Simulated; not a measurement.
# GeCl2 monolayer (1T): phonons and vibrational spectra, part 3 of 3

Wanted: phonon frequencies of GeCl2 monolayer (1T) and what follows from them.

DFT PBE, scalar-relativistic, plane waves, PAW; PAW set soft_1.

So far. Step 4 (Relaxing to small forces for the phonons): The largest force component left is 0.98 meV/Å, within the tolerances set. Step 5 (Zone-centre response): Before it was imposed, the acoustic sum rule was missed by 2.6e-5 eV/Å² and the charge sum rule by 4.2e-6 e. Small misses are needed for a sound result but don't prove that mesh and cutoff are converged. The lowest optical mode is imaginary, 28.5i cm⁻¹, so the energy falls along it.

**6. The dispersion (continued)**

Tetrahedra on a 18×18×1 mesh, mean over bins of 5 cm-1. Interpolated from a 3×3×1 q mesh. Phonon density of states against wavenumber; read off at these points:

wavenumber (cm⁻¹), phonon density of states (1/cm⁻¹/cell) and a bar:
```
      -92     0.0004 
      -78     0.0324 ###########
      -62     0.0159 #####
      -42     0.0117 ####
      -28     0.0295 ##########
      -12     0.0025 #
        2     0.0034 #
       22     0.0136 #####
       38     0.0436 ###############
       52     0.0480 ################
       58     0.0537 ##################
       68     0.0301 ##########
       72     0.0567 ###################
       88     0.0147 #####
      102     0.0212 #######
      112     0.0546 ###################
      118     0.0361 ############
      132     0.0364 ############
      138     0.0646 ######################
      152     0.0036 #
      168     0.0239 ########
      182     0.0880 ##############################
      198     0.0377 #############
      218     0.0531 ##################
      232     0.0051 ##
      248     0.0003
```

The partial phonon density of states has structure finer than the step of the table below, so its rows give means over 10 cm⁻¹, whole bins alone (the curve runs from -104 to 264 cm⁻¹). Peaks (cm⁻¹: height): Cl -74.1: 0.026, 71.8: 0.0260, 118.1: 0.0438, 138.9: 0.0485, 162.1: 0.0344, 185.2: 0.0694, 208.4: 0.0257; Ge -74.1: 0.00706, -23.2: 0.00885, 53.2: 0.0372, 71.8: 0.0278, 118.1: 0.0170, 187.5: 0.0130, 217.6: 0.0164.

Phonopy on the run's constants, 17x17x1 mesh, Gaussian sigma 2.6 cm-1. Interpolated from a 3×3×1 q mesh. Table of partial phonon density of states by wavenumber; means over each step; values in 1/cm⁻¹/cell:

```
wavenumber (cm⁻¹)       Cl       Ge
              -90  0.00577  0.00325
              -80   0.0183  0.00470
              -70   0.0160  0.00408
              -60   0.0121  0.00555
              -50  0.00883  0.00331
              -40  0.00624  0.00439
              -30  0.00607  0.00486
              -20  0.00461  0.00623
              -10  0.00148  0.00182
                0  0.00151  0.00140
               10  0.00700  0.00706
               20  0.00836  0.00624
               30   0.0128   0.0115
               40   0.0195   0.0271
               50   0.0163   0.0329
               60   0.0172   0.0204
               70   0.0225   0.0235
               80   0.0190   0.0173
               90   0.0153  0.00886
              100   0.0177  0.00809
              110   0.0293  0.00886
              120   0.0352   0.0128
              130   0.0315  0.00323
              140   0.0380  0.00143
              150   0.0177   6.1e-4
              160   0.0303  0.00379
              170   0.0204  0.00417
              180   0.0432  0.00688
              190   0.0488   0.0100
              200   0.0210  0.00734
              210   0.0236   0.0147
              220   0.0149   0.0146
              230  0.00633  0.00611
              240  0.00235  0.00213
              250   4.8e-4   4.6e-4
```

Symmetry leaves 3 wavevectors to solve. The lowest mode among them, the acoustic zeros apart, lies at q = (0.333, 0.333, 0) and is imaginary, 86.4i cm⁻¹, so the energy falls along it. Between them the interpolated path dips to 91i cm⁻¹.

**7. Another isotope, element Cl, natural mass 35.45 amu**

An isotope changes the mass and not the force constants, so no new electronic calculation is needed; the shifts show which modes move this element.

The same force constants with the mass of Cl changed from 35.450 to 36.966 u (phonopy, no LO-TO term). Both lists are sorted by frequency; levels can cross, so a row need not hold one and the same mode. Modes under 3 cm⁻¹ are left out. Isotope shifts, by row:

```
              q  rank  natural mass (cm⁻¹)  changed mass (cm⁻¹)
          0 0 0     1               -28.49               -28.19
          0 0 0     2               -28.49               -28.19
          0 0 0     6                148.5                145.4
          0 0 0     7                148.5                145.4
          0 0 0     8                189.1                185.2
          0 0 0     9                246.5                  244
     0 0.3333 0     1               -69.28               -68.54
     0 0.3333 0     2                -8.11                -7.96
     0 0.3333 0     3                62.27                61.62
     0 0.3333 0     4                62.61                62.26
     0 0.3333 0     5                97.91                96.64
     0 0.3333 0     6                  140                137.2
     0 0.3333 0     7                174.9                  172
     0 0.3333 0     8                185.5                181.9
     0 0.3333 0     9                221.4                219.2
0.3333 0.3333 0     1                -86.4               -84.83
0.3333 0.3333 0     2                59.22                59.07
0.3333 0.3333 0     3                101.6                99.53
0.3333 0.3333 0     4                101.6                99.53
0.3333 0.3333 0     5                108.6                107.8
0.3333 0.3333 0     6                108.6                107.8
0.3333 0.3333 0     7                170.9                168.5
0.3333 0.3333 0     8                170.9                168.5
0.3333 0.3333 0     9                  189                185.1
```

A mode of this element alone would shift by -2.07 %. The highest zone-centre frequency without the field goes from 246.5 to 244.0 cm⁻¹ (-1.0 %).

**8. Another isotope, element Ge, natural mass 72.63 amu**

The same for Ge, from 72.63 to 75.92 u.

A mode of this element alone would shift by -2.19 %. The highest zone-centre frequency without the field goes from 246.5 to 243.9 cm⁻¹ (-1.1 %).

**9. Outcome**

| Quantity | Value |
| --- | --- |
| space group after relaxation (within 0.01 Å) | P-3m1 |
| area per atom | 4.48 Å² |
| gap on the k-mesh | 2.62 eV |
| highest optical mode at the zone centre (no LO-TO term) | 247 cm⁻¹ |
| lowest optical zone-centre mode | -28.5 cm⁻¹ |
| largest Born charge (third of the trace) | 2.97 e |
| lowest mode on the q mesh (acoustic modes at Γ apart) | -86.4 cm⁻¹ |
| highest frequency on the path or at a solved wavevector | 247 cm⁻¹ |
| imaginary modes on the 3×3×1 q mesh | yes |

**Reading.** Modes are clearly imaginary (beyond 10i cm⁻¹) at 3 of the 3 irreducible wavevectors, most at q = (0.333, 0.333, 0) (86.4i cm⁻¹), so this structure is not a minimum of the energy. Without the field, the optical modes at Γ span -28 to 247 cm⁻¹ (negative means imaginary). Among the real modes, the strongest infrared line is at 246 cm⁻¹. Averaged over orientations, the strongest Raman line at 532 nm and 300 K is at 148 cm⁻¹. In a sheet or slab the interpolated bending branch near Γ is rough, since the rotational sum rule isn't imposed. Dielectric tensors refer to the cell with its vacuum. The starting cell was built on a prototype and not taken from a measurement. These are harmonic frequencies at zero temperature: anharmonic shifts, linewidths and thermal expansion are left out.

Measured cost of this study's runs, whether or not they are used above (PBE, GeCl2, cutoff 420 eV), all on 8 threads of Arm Neoverse V2, shared host:

| run | atoms | k-mesh | q-mesh | runs | wall time |
| --- | --- | --- | --- | --- | --- |
| SCF | 3 | 6×6×1 | – | 1 | 1.1 s |
| cell relaxation | 3 | 6×6×1 | – | 1 | 4.2 s |
| cell relaxation | 3 | 9×9×1 | – | 2 | 2.2 s each |
| DFPT phonons and Raman tensors | 3 | 9×9×1 | – | 1 | 3.8 min |
| DFPT phonons | 3 | 9×9×1 | 3×3×1 | 1 | 75 s |
| SCF | 9 | 6×6×1 | – | 13 | 4.5 to 17 s each |
| cell relaxation | 9 | 6×6×1 | – | 3 | 25 s to 4.2 min each |
| cell relaxation | 9 | 6×4×1 | – | 1 | 30 s |

[Logs are printed without paths, hosts, clocks, repeated set-up lines and the standing remarks that a program may print on its own settings, such as how far it seeks lower states.]

[Hosts, paths, dates, database ids (printed as entryN), source tags and the programs' standing remarks are cut or masked in the printed files.]
